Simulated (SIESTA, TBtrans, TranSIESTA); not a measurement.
# 1,2-ethanediamine between two Cu chains: electron transport, part 6 of 6

Wanted: T(E) and the current-voltage curve of 1,2-ethanediamine between two Cu chains. The current runs along the third cell vector; the first and last atoms are layers of the leads.

SIESTA 5.4.2, TranSIESTA 5.4.2 and TBtrans 5.4.2; LDA, numerical atomic orbitals (DZP), PseudoDojo norm-conserving files converted to PSML; Green functions with half-infinite leads (the session's first sound run).

So far, transmission at the Fermi level: step 4 (T(E) at 0 V) 0.0169; step 10 (bias 0.75 V) 0.0124; step 11 (bias 1 V) 0.0116; step 12 (bias 1.25 V) 0.0110; step 14 (bias 1.5 V) 0.0104.

**18. The junction at zero bias, case PBE0 asked for**

This step: PBE0 asked for; the program keeps three quarters of PBE exchange and adds no exact exchange, numerical atomic orbitals (DZP), PseudoDojo norm-conserving files converted to PSML; open system by non-equilibrium Green functions (TranSIESTA 5.4.2).

System of this step: 1,2-ethanediamine between two Cu chains. The cell holds 24 atoms: 12 Cu, 2 N, 8 H and 2 C. Cell: a = 9.048 Å, b = 9.000 Å, c = 32.554 Å, α = 90.0°, β = 90.0°, γ = 90.0°. Regions: left electrode layer, 4 atoms (4 Cu); scattering region, 16 atoms (4 Cu, 2 N, 8 H and 2 C); right electrode layer, 4 atoms (4 Cu). Vacuum lies along a and b. The structure's axis is c.

Changed here: PBE0 asked for. The pseudopotentials stay those of the first functional, a mismatch that the program tolerates. The electrode was run again at this level first.

The input, DEV.fdf:

```
SystemLabel DEV
NumberOfAtoms 24
NumberOfSpecies 4
%block ChemicalSpeciesLabel
  1 29 Cu
  2 7 N
  3 1 H
  4 6 C
%endblock ChemicalSpeciesLabel
LatticeConstant 1.0 Ang
%block LatticeVectors
  9.047603 0.000000 0.000000
  0.000000 9.000000 0.000000
  0.000000 0.000000 32.553994
%endblock LatticeVectors
AtomicCoordinatesFormat Ang
%block AtomicCoordinatesAndAtomicSpecies
  4.523802 4.500000 1.150000 1
  4.523802 4.500000 3.450000 1
  4.523802 4.500000 5.750000 1
  4.523802 4.500000 8.050000 1
  4.523802 4.500000 10.350000 1
  4.523802 4.500000 12.650000 1
  3.857497 4.500000 14.503898 2
  3.250004 5.313600 14.599760 3
  3.250012 3.686393 14.599765 3
  5.488308 5.381605 15.463606 3
  5.488312 3.618414 15.463616 3
  4.847592 4.500009 15.578552 4
  4.200017 4.500018 16.975442 4
  3.559313 5.381623 17.090381 3
  3.559286 3.618433 17.090383 3
  5.797594 3.686398 17.954230 3
  5.797603 5.313607 17.954242 3
  5.190110 4.500005 18.050097 2
  4.523802 4.500000 19.903994 1
  4.523802 4.500000 22.203994 1
  4.523802 4.500000 24.503994 1
  4.523802 4.500000 26.803994 1
  4.523802 4.500000 29.103994 1
  4.523802 4.500000 31.403994 1
%endblock AtomicCoordinatesAndAtomicSpecies
XC.Functional GGA
XC.Authors PBE0
PAO.BasisSize DZP
PAO.EnergyShift 0.01 Ry
PAO.SplitNorm 0.15
Mesh.Cutoff 300 Ry
ElectronicTemperature 300 K
Spin non-polarized
MaxSCFIterations 60
SCF.MustConverge true
SCF.DM.Tolerance 0.002
SCF.H.Tolerance 0.03 eV
TS.SCF.DM.Tolerance 0.0001
TS.SCF.H.Tolerance 2.205e-04 Ry
SCF.Mixer.Method Pulay
SCF.Mixer.Weight 0.1
SCF.Mixer.History 10
WriteMullikenPop 1
%block kgrid.MonkhorstPack
  1 0 0 0.0
  0 1 0 0.0
  0 0 5 0.0
%endblock kgrid.MonkhorstPack
%block TS.Elecs
  Left
  Right
%endblock TS.Elecs
%block TS.Elec.Left
  HS ELEC.TSHS
  chemical-potential Left
  semi-inf-direction -A3
  electrode-position 1
  bulk true
  Eta 0.0001 eV
  Out-of-core true
  tbt.Out-of-core false
%endblock TS.Elec.Left
%block TS.Elec.Right
  HS ELEC.TSHS
  chemical-potential Right
  semi-inf-direction +A3
  electrode-position end -1
  bulk true
  Eta 0.0001 eV
  Out-of-core true
  tbt.Out-of-core false
%endblock TS.Elec.Right
%block TS.ChemPots
  Left
  Right
%endblock TS.ChemPots
%block TS.ChemPot.Left
  mu V/2
  contour.eq
    begin
      C-Left
      T-Left
    end
%endblock TS.ChemPot.Left
%block TS.Contour.C-Left
  part circle
  from -130.0 eV + V/2 to -10 kT + V/2
  points 40
  method g-legendre
%endblock TS.Contour.C-Left
%block TS.Contour.T-Left
  part tail
  from prev to inf
  points 10
  method g-fermi
%endblock TS.Contour.T-Left
%block TS.ChemPot.Right
  mu -V/2
  contour.eq
    begin
      C-Right
      T-Right
    end
%endblock TS.ChemPot.Right
%block TS.Contour.C-Right
  part circle
  from -130.0 eV - V/2 to -10 kT - V/2
  points 40
  method g-legendre
%endblock TS.Contour.C-Right
%block TS.Contour.T-Right
  part tail
  from prev to inf
  points 10
  method g-fermi
%endblock TS.Contour.T-Right
TS.Elecs.Neglect.Principal true
TS.Contours.Eq.Pole 2.5 eV
%block TS.Contours.nEq
  neq
%endblock TS.Contours.nEq
%block TS.Contour.nEq.neq
  part line
  from -|V|/2 - 5 kT to |V|/2 + 5 kT
  delta 0.02 eV
  method mid-rule
%endblock TS.Contour.nEq.neq
SaveElectrostaticPotential true
DM.UseSaveDM true
SolutionMethod transiesta
TS.Voltage 0 eV
TS.SCF.dQ.Converge false
TS.Contours.nEq.Eta 0.005 eV
```

Command:

```console
OMP_NUM_THREADS=1 mpirun -n 4 siesta DEV.fdf > main.v0.scf0.out
```

The program printed:

```text
[set-up: chosen lines alone; mixer, timer, moment and ruler lines and repeats of a warning are left out throughout]
                           *  WELCOME TO SIESTA  *
reinit: Reading from file DEV.fdf
reinit: System Label: DEV
Semicore shell(s) with  8 electrons included in the valence for Cu
# WARNING: This information might be incomplete!
siesta: System type = chain
initatomlists: Number of atoms, orbitals, and projectors:     24   320   288
redata: Spin configuration                          = none
redata: Mesh Cutoff                                 =   300.0000 Ry
redata: Max. number of SCF Iter                     =       60
Total number of electrons:   254.000000
siesta: k-grid: Number of k-points = 3
ts: Voltage                                         =    0.0000 Volts
ts: Electronic temperature                          =  300.000000 K
ts: Solution method                                 =    BTD
ts:           >> Electrodes <<
ts: >> Left
ts:   Semi-infinite direction for electrode         = negative wrt. E3
ts:   Chemical shift                                =    0.000000 eV
ts:   Electronic temperature                        =  300.000000 K
ts:   Bulk H, S in electrode region                 =    T
ts: >> Right
ts:   Semi-infinite direction for electrode         = positive wrt. E3
ts:   Chemical shift                                =    0.000000 eV
ts:   Electronic temperature                        =  300.000000 K
ts:   Bulk H, S in electrode region                 =    T
ts:            >> Residual contour <<
ts:    Number of poles                              =   16
ts:          >> Equilibrium contour <<
 Left principal cell is perfect!
 Right principal cell is perfect!
Attempting to read DM, EDM from TSDE file... Failed...
Attempting to read DM from file... Failed...
transiesta: Initialization run using siesta
InitMesh: MESH = 96 x 96 x 360 = 3317760
InitMesh: Mesh cutoff (required, used) =   300.000   311.155 Ry
[...]
iscf     Eharris(eV)        E_KS(eV)     FreeEng(eV)     dDmax    Ef(eV) dHmax(eV)
   scf:    1   -38726.891092   -53772.438148   -53772.649846 12.831891  9.148769317.815027
   scf:    2   -18243.340305   -49514.501482   -49514.502587 11.710633 10.087421641.692589
   scf:    3   -64176.072183   -59717.776142   -59717.781262  9.739694  0.919630236.123977
   scf:    4   -58697.064701   -59736.815265   -59736.908341  2.199214  0.253179243.641288
   scf:    5   -59070.141482   -60612.767575   -60612.889025  2.122977 -1.409497 90.555869
   scf:    6   -56773.015283   -59003.308776   -59003.343343  1.592585 -1.188006177.082013
   scf:    7   -59117.052014   -59060.425189   -59060.468530  0.037755 -1.237368174.603987
   scf:    8   -61295.589604   -61030.944043   -61031.017535  2.365619 -2.464857 30.399161
   scf:    9   -60992.101767   -61015.557029   -61015.637374  0.170000 -2.543176 36.105557
   scf:   10   -61026.541236   -61021.925902   -61022.007027  0.113284 -2.503704 32.355269
   scf:   11   -61024.463871   -61024.021090   -61024.112279  0.060547 -2.505696 30.656858
   scf:   12   -61045.416859   -61044.053168   -61044.289973  0.273293 -2.602782 14.332559
[... 51 further cycles ...]
ts-scf:    5   -72441.910691   -72441.959422   -72441.959422  0.006715 -2.480563  3.934426
ts-q:         D        E1        C1        E2        C2         dQ
ts-q:   101.648    75.653     0.411    75.654     0.410  0.197E+00
ts-scf:    6   -72441.729983   -72441.910040   -72441.910040  0.012586 -2.480563  2.351423
ts-q:   101.550    75.653     0.409    75.654     0.408  0.965E-01
ts-scf:    7   -72441.704947   -72441.866254   -72441.866254  0.015921 -2.480563  0.969913
ts-q:   101.507    75.653     0.408    75.654     0.407  0.519E-01
ts-scf:    8   -72441.734327   -72441.822554   -72441.822554  0.009579 -2.480563  0.513245
ts-q:   101.433    75.653     0.407    75.654     0.406 -0.253E-01
ts-scf:    9   -72441.501509   -72441.711379   -72441.711379  0.015802 -2.480563  0.642064
ts-q:   101.446    75.653     0.407    75.654     0.406 -0.113E-01
ts-scf:   10   -72441.805469   -72441.752398   -72441.752398  0.003101 -2.480563  0.438553
ts-q:   101.484    75.653     0.407    75.654     0.406  0.262E-01
ts-scf:   11   -72441.924062   -72441.825482   -72441.825482  0.007348 -2.480563  0.063050
ts-q:   101.492    75.653     0.407    75.654     0.406  0.347E-01
ts-scf:   12   -72441.864978   -72441.841824   -72441.841824  0.001580 -2.480563  0.182632
ts-q:   101.484    75.653     0.407    75.654     0.406  0.266E-01
ts-scf:   13   -72441.808508   -72441.828754   -72441.828754  0.001694 -2.480563  0.072501
ts-q:   101.479    75.653     0.407    75.654     0.406  0.217E-01
ts-scf:   14   -72441.811006   -72441.822049   -72441.822049  0.001161 -2.480563  0.004968
ts-q:   101.480    75.653     0.407    75.654     0.406  0.222E-01
ts-scf:   15   -72441.824200   -72441.822889   -72441.822889  0.000209 -2.480563  0.007896
ts-q:   101.480    75.653     0.407    75.654     0.406  0.219E-01
ts-scf:   16   -72441.821100   -72441.822145   -72441.822145  0.000064 -2.480563  0.002855
SCF Convergence by DM+H criterion
max |DM_out - DM_in|         :     0.0000636038
max |H_out - H_in|      (eV) :     0.0028551047
     Q(TS) - Q(dev)          :     0.0218759178
SCF cycle converged after 16 iterations
[...]
siesta: E_KS(eV) =           -61053.8256
[...]
Max    2.608928    constrained
[...]
Max    2.608928    constrained
[...]
transiesta: Charge distribution, target =    254.00000
Total charge                  [Q]  :    254.02188
Device                        [D]  :    101.47955
Left                          [E1] :    75.65264
Left                 / device [C1] :     0.40715
Right                         [E2] :    75.65435
Right                / device [C2] :     0.40622
Other                         [O]  :      0.42198
Excess charge                [dQ]  :  2.18759E-02
[...]
siesta: Final energy (eV):
siesta:  Band Struct. =   -8417.916500
siesta:       Kinetic =   28525.990085
siesta:       Hartree =   52770.208056
siesta:         Edftu =       0.000000
siesta:       Eso     =       0.000000
siesta:    Ext. field =       0.000000
siesta:         Exch. =   -5604.794702
siesta:         Corr. =    -395.535072
siesta:     Bulk bias =       0.000000
siesta:   Exch.-corr. =   -6000.329773
siesta:  Ion-electron = -136278.808573
siesta:       Ion-ion =     -70.885359
siesta:       Ekinion =       0.000000
siesta: D3 dispersion =       0.000000
siesta:         Total =  -61053.825564
ts:         E-dN  =       0.000000
ts:     Band Stru =   -3042.058524
ts:       Kinetic =    9988.899350
ts:      Ion-elec = -129129.714418
ts:         Total =  -72441.822145
siesta:         Fermi =      -2.480563
siesta: Atomic forces (eV/Ang):
siesta:      1    0.018190   -0.000000   -0.009079
siesta:      2   -0.057558    0.000000    0.033102
siesta:      3    0.010213   -0.000000    0.111137
siesta:      4    0.131223   -0.000000    0.208097
siesta:      5   -0.118324    0.000000   -0.442798
siesta:      6    0.174605   -0.000001   -0.905808
siesta:      7    1.284081   -0.000043   -2.257514
siesta:      8   -1.937568    2.608911    0.047127
siesta:      9   -1.937500   -2.608882    0.047142
siesta:     10    1.673251    2.137297   -0.370913
siesta:     11    1.673244   -2.137286   -0.370876
siesta:     12   -0.155862   -0.000008    0.988493
siesta:     13    0.155894   -0.000002   -0.988492
siesta:     14   -1.673246    2.137343    0.370891
siesta:     15   -1.673301   -2.137306    0.370890
siesta:     16    1.937539   -2.608928   -0.047130
siesta:     17    1.937576    2.608906   -0.047088
siesta:     18   -1.284111    0.000007    2.257599
siesta:     19   -0.174619   -0.000001    0.905616
siesta:     20    0.118354    0.000001    0.437591
siesta:     21   -0.131213   -0.000001   -0.205126
siesta:     22   -0.010257   -0.000000   -0.111916
siesta:     23    0.057599    0.000001   -0.032443
siesta:     24   -0.018207   -0.000000    0.011521
siesta: ----------------------------------------
siesta:    Tot    0.000004    0.000008    0.000021
[...]
WARNING: BASIS_ENTHALPY and BASIS_HARRIS_ENTHALPY files are deprecated. They will be removed in future releases.
[...]
Mulliken Atomic Populations:
Atom #   charge [q] valence [e]  Species
     1    -0.005300   19.005300  Cu
     2    -0.012745   19.012745  Cu
     3    -0.003876   19.003876  Cu
     4    -0.045276   19.045276  Cu
     5    -0.100206   19.100206  Cu
     6    -0.051001   19.051001  Cu
     7     0.365390    4.634610  N
     8    -0.099049    1.099049  H
     9    -0.099048    1.099048  H
    10    -0.158182    1.158182  H
    11    -0.158183    1.158183  H
    12     0.356945    3.643055  C
    13     0.356945    3.643055  C
    14    -0.158180    1.158180  H
    15    -0.158181    1.158181  H
    16    -0.099046    1.099046  H
    17    -0.099046    1.099046  H
    18     0.365394    4.634606  N
    19    -0.050976   19.050976  Cu
    20    -0.099808   19.099808  Cu
    21    -0.045304   19.045304  Cu
    22    -0.004425   19.004425  Cu
    23    -0.013211   19.013211  Cu
    24    -0.005506   19.005506  Cu
--------------------
 Total    -0.021876
[...]
dhscf: Vacuum level (max, mean) =    0.172917   -0.516873 eV
[...]
Job completed
Job completed
```

The job ended after 2.1 min (4 MPI ranks of Intel Xeon Platinum 8375C at 2.90GHz (Ice Lake), shared host; peak memory 1.2 GiB).

The run finished; it serves as a test, and its numbers are not taken as the result.

The two runs compared:

```csv
quantity,this run,sound run,difference
excess charge of the open region (e),0.0219,0.0315,-0.00960
```

One result that differs is the excess charge of the open region, 0.0219 e against 0.0315 e.

**19. Transmission at zero bias, case PBE0 asked for**

This step: PBE0 asked for; the program keeps three quarters of PBE exchange and adds no exact exchange, numerical atomic orbitals (DZP), PseudoDojo norm-conserving files converted to PSML; open system by non-equilibrium Green functions (TBtrans 5.4.2).

The input, TBT.fdf:

```
TS.Voltage 0 eV
%block TBT.k
  1 0 0 0.0
  0 1 0 0.0
  0 0 1 0.0
%endblock TBT.k
%block TBT.Contour.line
  from -2.0125 eV to 2.0125 eV
  delta 0.025 eV
  method mid-rule
%endblock TBT.Contour.line
TBT.T.Bulk true
TBT.DOS.Gf true
TBT.T.Eig 3
TBT.Elecs.Eta 0.0001 eV
TBT.DOS.A true
TBT.Current.Orb true
%include DEV.fdf
```

Command:

```console
OMP_NUM_THREADS=1 mpirun -n 4 tbtrans TBT.fdf > main.v0.tbt0.out
```

The program printed:

```text
[set-up: chosen lines alone; mixer, timer, moment and ruler lines and repeats of a warning are left out throughout]
                           *  WELCOME TO TBtrans  *
reinit: Reading from file TBT.fdf
reinit: System Label: DEV
tbt: Number of transport k-points = 1
tbt: Electronic temperature (reference)             =  300.0000 K
tbt: No applied bias
tbt:           >> Electrodes <<
tbt: >> Left
tbt:   Chemical shift                               =    0.000000 eV
tbt:   Electronic temperature                       =  300.000000 K
tbt:   Electrode self-energy imaginary Eta          =  0.1000E-03 eV
tbt: >> Right
tbt:   Chemical shift                               =    0.000000 eV
tbt:   Electronic temperature                       =  300.000000 K
tbt:   Electrode self-energy imaginary Eta          =  0.1000E-03 eV
ts:              >> TBtrans contour <<
 Left principal cell is perfect!
 Right principal cell is perfect!
Region (16): [A]-device
  [ 5 -- 20 ]
  [ 1 -- 4 ]
  [ 5 -- 6 ]
  [ 21 -- 24 ]
  [ 19 -- 20 ]
Region (4): [TRI] device region
tbt: [memory] sum of electrode and sparse: 1.537 MB
tbt: Estimated file size of DEV.TBT.nc: 11.586 MB
[...]
Currents (ensure entire Fermi function window):
Left -> Right, V [V] / I [A]:  0.00000     V /  0.00000     A
Left -> Right, V [V] / P [W]:  0.00000     V /  0.00000     W
```

Elapsed: 3.6 s, on 4 MPI ranks; peak memory 0.24 GiB.

The run finished; it serves as a test, and its numbers are not taken as the result.

The two runs compared:

```csv
quantity,this run,sound run,difference
transmission at the Fermi level,0.066280,0.016904,0.0494
open channels of the lead,2.9955,0.99956,2.00
conductance (G₀),0.056974,0.018141,0.0388
thermopower (μV/K),28.255,19.511,8.74
```

One result that differs is the transmission at the Fermi level, 0.0663 against 0.0169.

**20. Summary of results**

```json
{
  "conductance, first run": "0.0181 G₀",
  "current at 1.5 V, first run": "1.39 μA"
}
```

In words: The junction conducts 0.0181 G0 at zero bias and carries 1.39 μA at 1.5 V. The junction passes 1.0 % of what the lead's channels allow (their thermal mean is 1.80), which is tunnelling. A band edge or a sharp feature lies within a few thermal energies of the Fermi level, so the conductance differs from T(E_F), and it and the thermopower move with small shifts of the levels. At 1.5 V the self-consistent current is 0.78 times what the zero-bias transmission gives. The geometry stands as built, unrelaxed; at zero bias the first case bears forces up to 1.3 eV/Å on atoms away from the electrode layers. Semilocal functionals misplace molecular levels, as a rule towards the Fermi level. A band edge of the lead lies within 0.04 eV of the Fermi level in the case first run, so small shifts move those values. The leads are evenly spaced chains of single atoms, an idealisation: real ones can dimerise or buckle, and some carry moments. Of the session's 21 records, 4 are not shown: repeated electrode runs and relaxations, cycles of the same form as earlier ones, some side tests of settings, or summaries that rest on unsound runs.

[Logs are printed without paths, hosts, clocks, repeated set-up lines and the standing remarks that a program may print on its own settings, such as how far it seeks lower states.]

[Hosts, paths, dates, database ids (printed as entryN), source tags and the programs' standing remarks are cut or masked in the printed files.]

[The hand estimate by Mott's formula is printed only where it lies within 25 % of the full integral.]
